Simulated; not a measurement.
# Re(0001) with 2 layers of random Re-Au, 2x2: scattering by chemical disorder, part 2 of 2

Wanted: resistance against the alloy's length, first Re(0001) with 2 layers of random Re-Au, 2x2.

unnamed code; plane-wave DFT, PBE, PAW files; ballistic transport by layer matching (Landauer), zero bias; PAW set soft_1.

So far. Step 2 (With 2 alloy layers): Over the solved energies the transmission per spin lies between 2.36 and 2.50, out of 5.24 channels of the lead on average (up to 5.38).

## (3) With 6 alloy layers

In 6 layers a share of 0.5 of the sites is given to Au at random. A fresh draw is used; the growth of the resistance with length is what counts.

System of this step: Re(0001) with 6 layers of random Re-Au, 2x2. The cell holds 64 atoms: 52 Re and 12 Au. Its edges and angles: a = 5.522 Å, b = 5.522 Å, c = 35.666 Å, α = 90.0°, β = 90.0°, γ = 120.0°. It derives from Re. Regions: lead, 40 atoms (40 Re); scattering region, 24 atoms (12 Re and 12 Au). The structure is stacked along c, and the current runs across the ab planes.

The input, input.yaml:

```yaml
crystal:
  lattice:
    - [5.5216, 0.0, 0.0]
    - [-2.7608, 4.7818458695, 0.0]
    - [0.0, 0.0, 35.6656]
  atoms:
    - { symbol: Re, position: [0.1666666667, 0.3333333333, 0.03125] }
    - { symbol: Re, position: [0.1666666667, 0.8333333333, 0.03125] }
    - { symbol: Re, position: [0.6666666667, 0.3333333333, 0.03125] }
    - { symbol: Re, position: [0.6666666667, 0.8333333333, 0.03125] }
    - { symbol: Re, position: [0.3333333333, 0.1666666667, 0.09375] }
    - { symbol: Re, position: [0.3333333333, 0.6666666667, 0.09375] }
    - { symbol: Re, position: [0.8333333333, 0.1666666667, 0.09375] }
    - { symbol: Re, position: [0.8333333333, 0.6666666667, 0.09375] }
    - { symbol: Re, position: [0.1666666667, 0.3333333333, 0.15625] }
    - { symbol: Re, position: [0.1666666667, 0.8333333333, 0.15625] }
    - { symbol: Re, position: [0.6666666667, 0.3333333333, 0.15625] }
    - { symbol: Re, position: [0.6666666667, 0.8333333333, 0.15625] }
    - { symbol: Re, position: [0.3333333333, 0.1666666667, 0.21875] }
    - { symbol: Re, position: [0.3333333333, 0.6666666667, 0.21875] }
    - { symbol: Re, position: [0.8333333333, 0.1666666667, 0.21875] }
    - { symbol: Re, position: [0.8333333333, 0.6666666667, 0.21875] }
    - { symbol: Re, position: [0.1666666667, 0.3333333333, 0.28125] }
    - { symbol: Re, position: [0.1666666667, 0.8333333333, 0.28125] }
    - { symbol: Re, position: [0.6666666667, 0.3333333333, 0.28125] }
    - { symbol: Re, position: [0.6666666667, 0.8333333333, 0.28125] }
    - { symbol: Re, position: [0.3333333333, 0.1666666667, 0.34375] }
    - { symbol: Re, position: [0.3333333333, 0.6666666667, 0.34375] }
    - { symbol: Au, position: [0.8333333333, 0.1666666667, 0.34375] }
    - { symbol: Re, position: [0.8333333333, 0.6666666667, 0.34375] }
    - { symbol: Au, position: [0.1666666667, 0.3333333333, 0.40625] }
    - { symbol: Re, position: [0.1666666667, 0.8333333333, 0.40625] }
    - { symbol: Au, position: [0.6666666667, 0.3333333333, 0.40625] }
    - { symbol: Re, position: [0.6666666667, 0.8333333333, 0.40625] }
    - { symbol: Au, position: [0.3333333333, 0.1666666667, 0.46875] }
    - { symbol: Au, position: [0.3333333333, 0.6666666667, 0.46875] }
    - { symbol: Re, position: [0.8333333333, 0.1666666667, 0.46875] }
    - { symbol: Au, position: [0.8333333333, 0.6666666667, 0.46875] }
    - { symbol: Au, position: [0.1666666667, 0.3333333333, 0.53125] }
    - { symbol: Re, position: [0.1666666667, 0.8333333333, 0.53125] }
    - { symbol: Re, position: [0.6666666667, 0.3333333333, 0.53125] }
    - { symbol: Au, position: [0.6666666667, 0.8333333333, 0.53125] }
    - { symbol: Au, position: [0.3333333333, 0.1666666667, 0.59375] }
    - { symbol: Re, position: [0.3333333333, 0.6666666667, 0.59375] }
    - { symbol: Au, position: [0.8333333333, 0.1666666667, 0.59375] }
    - { symbol: Re, position: [0.8333333333, 0.6666666667, 0.59375] }
    - { symbol: Au, position: [0.1666666667, 0.3333333333, 0.65625] }
    - { symbol: Au, position: [0.1666666667, 0.8333333333, 0.65625] }
    - { symbol: Re, position: [0.6666666667, 0.3333333333, 0.65625] }
    - { symbol: Re, position: [0.6666666667, 0.8333333333, 0.65625] }
    - { symbol: Re, position: [0.3333333333, 0.1666666667, 0.71875] }
    - { symbol: Re, position: [0.3333333333, 0.6666666667, 0.71875] }
    - { symbol: Re, position: [0.8333333333, 0.1666666667, 0.71875] }
    - { symbol: Re, position: [0.8333333333, 0.6666666667, 0.71875] }
    - { symbol: Re, position: [0.1666666667, 0.3333333333, 0.78125] }
    - { symbol: Re, position: [0.1666666667, 0.8333333333, 0.78125] }
    - { symbol: Re, position: [0.6666666667, 0.3333333333, 0.78125] }
    - { symbol: Re, position: [0.6666666667, 0.8333333333, 0.78125] }
    - { symbol: Re, position: [0.3333333333, 0.1666666667, 0.84375] }
    - { symbol: Re, position: [0.3333333333, 0.6666666667, 0.84375] }
    - { symbol: Re, position: [0.8333333333, 0.1666666667, 0.84375] }
    - { symbol: Re, position: [0.8333333333, 0.6666666667, 0.84375] }
    - { symbol: Re, position: [0.1666666667, 0.3333333333, 0.90625] }
    - { symbol: Re, position: [0.1666666667, 0.8333333333, 0.90625] }
    - { symbol: Re, position: [0.6666666667, 0.3333333333, 0.90625] }
    - { symbol: Re, position: [0.6666666667, 0.8333333333, 0.90625] }
    - { symbol: Re, position: [0.3333333333, 0.1666666667, 0.96875] }
    - { symbol: Re, position: [0.3333333333, 0.6666666667, 0.96875] }
    - { symbol: Re, position: [0.8333333333, 0.1666666667, 0.96875] }
    - { symbol: Re, position: [0.8333333333, 0.6666666667, 0.96875] }
kpoints:
  mp_grid: { grid: [5, 5, 1] }
hamiltonian:
  xc: pbe
  pseudopotentials: { kind: paw, paw: { folder: soft_1 } }
scf:
  occupations: { method: fermi_dirac, width: 0.1 }
output:
  transmission:
    leads: [[0, 8]]
    kmesh: [10, 10]
    e_range: [-0.05, 0.05]
    de: 0.05
  write_potential: true
  write_density: true
  volumetric_format: npy
```

Launch:

```console
$ dft run input.yaml --threads 4 --pin off --max-ram 15360MiB --backend cpu --events-out ev --progress --plain --runs-dir out
```

Numbers of over 12 decimals in the logs are rounded to 6 here.

What it wrote:

```text
[...]
Crystal: 64 atoms, lattice volume = 941.695 Å³
Basis set: ecut = 420 eV, 18377 PW (Γ)
Bands: 605, of which v1, the nominal top of the filled ones, is band 504 counted from 1 (503 counted from 0)
Symmetry: 1 space group operations
[...]
k-points: 13 of 25 (time reversal used)
[...]
SCF iter   1: F=—  HF=-723277.754046 eV  |F-HF|=—  |Δ(HF+E_count)|=         —  Δρ=3.45e-1  dr2=2.87e4  ethr=3.10e-3  ⟨swp⟩=5.0  Hψ=24847  notcnv=0  defer=8
[...]
SCF iter  12: F=-723003.982907 eV  HF=-723003.982907 eV  |F-HF|=7.50e-8  |Δ(HF+E_count)|=   3.26e-8  Δρ=8.43e-7  dr2=7.73e-8  ethr=9.92e-12  ⟨swp⟩=9.7  Hψ=26446  notcnv=0
SCF 1 converged in 12 iterations: F = -723003.982907 eV  dr2 = 7.73e-8
[...]
transmission: 339 of 3380 steps passed
transmission: 676 of 3380 steps passed
[...]
transmission: 3380 of 3380 steps passed
SCF converged after 12 iterations
Free energy (F): -723003.982907 eV
[...]
Internal energy: -723002.372424 eV  (E = F + TS)
E sigma→0 (E₀):  -723003.177666 eV
Entropy (-TS):   -1.610483 eV (-25.164 meV/atom)
Fermi energy:    24.383501 eV
[...]
--- Band table (eV; the first three rows and the last of 13) ---
  k-point 0: bands = [... 500 lower, 24.8195, 24.9011, 24.9291, 24.9488, 25.0136, 25.0638, 25.1170, 25.1544, ... 97 higher]
  k-point 1: bands = [... 500 lower, 24.4570, 24.4969, 24.5270, 24.5630, 24.5869, 24.6444, 24.6607, 24.7282, ... 97 higher]
  k-point 2: bands = [... 500 lower, 24.0396, 24.0674, 24.1180, 24.1679, 24.1927, 24.2601, 24.2736, 24.3438, ... 97 higher]
  k-point 12: bands = [... 500 lower, 24.1445, 24.2030, 24.2654, 24.2804, 24.3305, 24.3644, 24.4085, 24.4962, ... 97 higher]
--- Transmission ---
  basis      : 235 plane waves across, 65 finite elements along
  points     : 52, standing for a mesh of 10 x 10
[...]
channels       : 5.340000e0 a spin
[...]
junction   : crystal 0 to crystal 0, 0.70 to 31.91 Å
    transmission   : 1.220736e0 a spin
[...]
```

It took 7.5 min on 4 threads of Intel Xeon 6975P-C (Granite Rapids), shared host; peak memory 11 GiB.

Numbers from this step:

```
free energy                                    : -723003.9829 eV
energy at zero smearing                        : -723003.1777 eV
Fermi energy                                   : 24.38 eV
transmission per spin nearest the Fermi level  : 1.221
open channels per spin nearest the Fermi level : 5.34
step of the lead's potential                   : 14.7 meV
```

Per spin. The transmission, zone mean by energy, zero at the Fermi level:

```csv
energy (eV),"transmission, zone mean"
-0.0500,1.23
0.0000,1.22
0.0500,1.18
```

Over the solved energies the transmission per spin lies between 1.18 and 1.23, out of 5.24 channels of the lead on average (up to 5.34).

## (4) With 10 alloy layers

In 10 layers a share of 0.5 of the sites is given to Au at random. A fresh draw is used; the growth of the resistance with length is what counts.

System of this step: Re(0001) with 10 layers of random Re-Au, 2x2. The cell holds 80 atoms: 60 Re and 20 Au. Cell: a = 5.522 Å, b = 5.522 Å, c = 44.582 Å, α = 90.0°, β = 90.0°, γ = 120.0°. It derives from Re. Regions: lead, 40 atoms (40 Re); scattering region, 40 atoms (20 Re and 20 Au). The structure is stacked along c, and the current runs across the ab planes.

The input, input.yaml:

```yaml
crystal:
  lattice:
    - [5.5216, 0.0, 0.0]
    - [-2.7608, 4.7818458695, 0.0]
    - [0.0, 0.0, 44.582]
  atoms:
    - { symbol: Re, position: [0.1666666667, 0.3333333333, 0.025] }
    - { symbol: Re, position: [0.1666666667, 0.8333333333, 0.025] }
    - { symbol: Re, position: [0.6666666667, 0.3333333333, 0.025] }
    - { symbol: Re, position: [0.6666666667, 0.8333333333, 0.025] }
    - { symbol: Re, position: [0.3333333333, 0.1666666667, 0.075] }
    - { symbol: Re, position: [0.3333333333, 0.6666666667, 0.075] }
    - { symbol: Re, position: [0.8333333333, 0.1666666667, 0.075] }
    - { symbol: Re, position: [0.8333333333, 0.6666666667, 0.075] }
    - { symbol: Re, position: [0.1666666667, 0.3333333333, 0.125] }
    - { symbol: Re, position: [0.1666666667, 0.8333333333, 0.125] }
    - { symbol: Re, position: [0.6666666667, 0.3333333333, 0.125] }
    - { symbol: Re, position: [0.6666666667, 0.8333333333, 0.125] }
    - { symbol: Re, position: [0.3333333333, 0.1666666667, 0.175] }
    - { symbol: Re, position: [0.3333333333, 0.6666666667, 0.175] }
    - { symbol: Re, position: [0.8333333333, 0.1666666667, 0.175] }
    - { symbol: Re, position: [0.8333333333, 0.6666666667, 0.175] }
    - { symbol: Re, position: [0.1666666667, 0.3333333333, 0.225] }
    - { symbol: Re, position: [0.1666666667, 0.8333333333, 0.225] }
    - { symbol: Re, position: [0.6666666667, 0.3333333333, 0.225] }
    - { symbol: Re, position: [0.6666666667, 0.8333333333, 0.225] }
    - { symbol: Re, position: [0.3333333333, 0.1666666667, 0.275] }
    - { symbol: Re, position: [0.3333333333, 0.6666666667, 0.275] }
    - { symbol: Re, position: [0.8333333333, 0.1666666667, 0.275] }
    - { symbol: Au, position: [0.8333333333, 0.6666666667, 0.275] }
    - { symbol: Au, position: [0.1666666667, 0.3333333333, 0.325] }
    - { symbol: Re, position: [0.1666666667, 0.8333333333, 0.325] }
    - { symbol: Au, position: [0.6666666667, 0.3333333333, 0.325] }
    - { symbol: Re, position: [0.6666666667, 0.8333333333, 0.325] }
    - { symbol: Re, position: [0.3333333333, 0.1666666667, 0.375] }
    - { symbol: Au, position: [0.3333333333, 0.6666666667, 0.375] }
    - { symbol: Au, position: [0.8333333333, 0.1666666667, 0.375] }
    - { symbol: Au, position: [0.8333333333, 0.6666666667, 0.375] }
    - { symbol: Re, position: [0.1666666667, 0.3333333333, 0.425] }
    - { symbol: Au, position: [0.1666666667, 0.8333333333, 0.425] }
    - { symbol: Au, position: [0.6666666667, 0.3333333333, 0.425] }
    - { symbol: Au, position: [0.6666666667, 0.8333333333, 0.425] }
    - { symbol: Au, position: [0.3333333333, 0.1666666667, 0.475] }
    - { symbol: Au, position: [0.3333333333, 0.6666666667, 0.475] }
    - { symbol: Re, position: [0.8333333333, 0.1666666667, 0.475] }
    - { symbol: Au, position: [0.8333333333, 0.6666666667, 0.475] }
    - { symbol: Au, position: [0.1666666667, 0.3333333333, 0.525] }
    - { symbol: Au, position: [0.1666666667, 0.8333333333, 0.525] }
    - { symbol: Re, position: [0.6666666667, 0.3333333333, 0.525] }
    - { symbol: Re, position: [0.6666666667, 0.8333333333, 0.525] }
    - { symbol: Re, position: [0.3333333333, 0.1666666667, 0.575] }
    - { symbol: Re, position: [0.3333333333, 0.6666666667, 0.575] }
    - { symbol: Re, position: [0.8333333333, 0.1666666667, 0.575] }
    - { symbol: Re, position: [0.8333333333, 0.6666666667, 0.575] }
    - { symbol: Re, position: [0.1666666667, 0.3333333333, 0.625] }
    - { symbol: Re, position: [0.1666666667, 0.8333333333, 0.625] }
    - { symbol: Au, position: [0.6666666667, 0.3333333333, 0.625] }
    - { symbol: Au, position: [0.6666666667, 0.8333333333, 0.625] }
    - { symbol: Re, position: [0.3333333333, 0.1666666667, 0.675] }
    - { symbol: Re, position: [0.3333333333, 0.6666666667, 0.675] }
    - { symbol: Au, position: [0.8333333333, 0.1666666667, 0.675] }
    - { symbol: Au, position: [0.8333333333, 0.6666666667, 0.675] }
    - { symbol: Re, position: [0.1666666667, 0.3333333333, 0.725] }
    - { symbol: Au, position: [0.1666666667, 0.8333333333, 0.725] }
    - { symbol: Re, position: [0.6666666667, 0.3333333333, 0.725] }
    - { symbol: Au, position: [0.6666666667, 0.8333333333, 0.725] }
    - { symbol: Re, position: [0.3333333333, 0.1666666667, 0.775] }
    - { symbol: Re, position: [0.3333333333, 0.6666666667, 0.775] }
    - { symbol: Re, position: [0.8333333333, 0.1666666667, 0.775] }
    - { symbol: Re, position: [0.8333333333, 0.6666666667, 0.775] }
    - { symbol: Re, position: [0.1666666667, 0.3333333333, 0.825] }
    - { symbol: Re, position: [0.1666666667, 0.8333333333, 0.825] }
    - { symbol: Re, position: [0.6666666667, 0.3333333333, 0.825] }
    - { symbol: Re, position: [0.6666666667, 0.8333333333, 0.825] }
    - { symbol: Re, position: [0.3333333333, 0.1666666667, 0.875] }
    - { symbol: Re, position: [0.3333333333, 0.6666666667, 0.875] }
    - { symbol: Re, position: [0.8333333333, 0.1666666667, 0.875] }
    - { symbol: Re, position: [0.8333333333, 0.6666666667, 0.875] }
    - { symbol: Re, position: [0.1666666667, 0.3333333333, 0.925] }
    - { symbol: Re, position: [0.1666666667, 0.8333333333, 0.925] }
    - { symbol: Re, position: [0.6666666667, 0.3333333333, 0.925] }
    - { symbol: Re, position: [0.6666666667, 0.8333333333, 0.925] }
    - { symbol: Re, position: [0.3333333333, 0.1666666667, 0.975] }
    - { symbol: Re, position: [0.3333333333, 0.6666666667, 0.975] }
    - { symbol: Re, position: [0.8333333333, 0.1666666667, 0.975] }
    - { symbol: Re, position: [0.8333333333, 0.6666666667, 0.975] }
kpoints:
  mp_grid: { grid: [5, 5, 1] }
hamiltonian:
  xc: pbe
  pseudopotentials: { kind: paw, paw: { folder: soft_1 } }
scf:
  occupations: { method: fermi_dirac, width: 0.1 }
output:
  transmission:
    leads: [[0, 8]]
    kmesh: [10, 10]
    e_range: [-0.05, 0.05]
    de: 0.05
  write_potential: true
  write_density: true
  volumetric_format: npy
```

What it wrote:

```text
[...]
Crystal: 80 atoms, lattice volume = 1177.118 Å³
Basis set: ecut = 420 eV, 23015 PW (Γ)
Bands: 768, of which v1, the nominal top of the filled ones, is band 640 counted from 1 (639 counted from 0)
Symmetry: 1 space group operations
[...]
k-points: 13 of 25 (time reversal used)
[...]
SCF iter   1: F=—  HF=-915572.981815 eV  |F-HF|=—  |Δ(HF+E_count)|=         —  Δρ=3.72e-1  dr2=5.13e4  ethr=3.10e-3  ⟨swp⟩=5.0  Hψ=31847  notcnv=0  defer=76
[...]
SCF iter  13: F=-915159.797682 eV  HF=-915159.797682 eV  |F-HF|=2.95e-8  |Δ(HF+E_count)|=   2.29e-8  Δρ=3.97e-7  dr2=3.02e-8  ethr=7.81e-12  ⟨swp⟩=9.1  Hψ=34251  notcnv=0
SCF 1 converged in 13 iterations: F = -915159.797682 eV  dr2 = 3.02e-8
[...]
transmission: 417 of 4160 steps passed
transmission: 832 of 4160 steps passed
[...]
transmission: 4160 of 4160 steps passed
SCF converged after 13 iterations
Free energy (F): -915159.797682 eV
[...]
Internal energy: -915157.767715 eV  (E = F + TS)
E sigma→0 (E₀):  -915158.782699 eV
Entropy (-TS):   -2.029966 eV (-25.375 meV/atom)
Fermi energy:    24.469605 eV
[...]
--- Band table (eV; the first three rows and the last of 13) ---
  k-point 0: bands = [... 636 lower, 24.8457, 24.8558, 25.0221, 25.0528, 25.0761, 25.1217, 25.1532, 25.1669, ... 124 higher]
  k-point 1: bands = [... 636 lower, 24.5556, 24.6062, 24.6346, 24.6475, 24.6851, 24.7030, 24.7344, 24.7895, ... 124 higher]
  k-point 2: bands = [... 636 lower, 24.1593, 24.2098, 24.2534, 24.2829, 24.3229, 24.3572, 24.3778, 24.4026, ... 124 higher]
  k-point 12: bands = [... 636 lower, 24.3042, 24.3125, 24.3659, 24.3934, 24.4362, 24.4668, 24.4866, 24.5584, ... 124 higher]
--- Transmission ---
  basis      : 235 plane waves across, 80 finite elements along
  points     : 52, standing for a mesh of 10 x 10
[...]
channels       : 5.380000e0 a spin
[...]
junction   : crystal 0 to crystal 0, 0.70 to 40.82 Å
    transmission   : 1.003493e0 a spin
[...]
```

Wall time 13 min (4 threads); peak memory 9.2 GiB; 47 min of CPU time.

Numbers from this step:

- free energy: -915159.7977 eV
- energy at zero smearing: -915158.7827 eV
- Fermi energy: 24.47 eV
- transmission per spin nearest the Fermi level: 1.003
- open channels per spin nearest the Fermi level: 5.38
- step of the lead's potential: 17.6 meV

Per spin. Table of transmission, zone mean by energy, zero at the Fermi level:

```
energy (eV)  transmission, zone mean
    -0.0500                    0.971
     0.0000                     1.00
     0.0500                    0.971
```

Over the solved energies the transmission per spin lies between 0.971 and 1.00, out of 5.26 channels of the lead on average (up to 5.38).

## (5) The fit

This step: plane-wave DFT, PBE, PAW files; ballistic transport by layer matching (Landauer), zero bias; residual resistivity from the slope of the area resistance, atoms on the host's lattice; PAW set soft_1.

Numbers from this step:

```yaml
resistivity: 116.5 µΩ cm
intercept: 0.3553 fΩ m²
scatter_about_the_fit: 0.1827 fΩ m²
```

Resistance, by row:

| run | length (Å) | T | channels N | RA (fΩ m²) |
| --- | --- | --- | --- | --- |
| n2 | 4.458 | 2.442 | 5.24 | 0.7453 |
| n6 | 13.37 | 1.208 | 5.24 | 2.171 |
| n10 | 22.29 | 0.9821 | 5.26 | 2.822 |

Table of area resistance by length of the alloy:

```csv
length of the alloy (Å),area resistance (fΩ m²)
4.46,0.745
13.37,2.17
22.29,2.82
```

The area resistance goes from 0.75 to 2.8 fΩ m² between 4.5 and 22.3 Å, a slope of 116 µΩ cm.

By hand from the end points: (2.822 − 0.7453) fΩ m² / (22.29 − 4.46) Å = 116 µΩ cm, since 1 fΩ m² per Å is 1000 µΩ cm.

## (6) Outcome

```
resistivity from the slope  : 116 µΩ cm
area resistance over 4.46 Å : 0.745 fΩ m²
area resistance over 13.4 Å : 2.17 fΩ m²
area resistance over 22.3 Å : 2.82 fΩ m²
```

**Reading.** The slope gives 116 µΩ cm. The points scatter by 0.18 fΩ m² about the line, with one random draw a length in a 2x2 cell, so the slope is a rough value. Read with a model of isotropic scattering on a spherical Fermi surface and the lead's 1.5×10¹⁵ S/m², this slope means a mean free path near 4.2 Å (a rough figure, since the alloy's own channel count differs); over these lengths the model's slope is within 3 % of its bulk resistivity, though a free path of a few ångströms strains the picture. The atoms sit on the host's lattice, so scattering by size misfit is left out. With 50 % of Au, whose own structure is another, this is a hypothetical phase. Spin-orbit coupling is left out, which matters for Au and Re.

[Logs are printed without paths, hosts, clocks, repeated set-up lines and the standing remarks that a program may print on its own settings, such as how far it seeks lower states.]

[Hosts, paths, dates, database ids (printed as entryN), source tags and the programs' standing remarks are cut or masked in the printed files.]
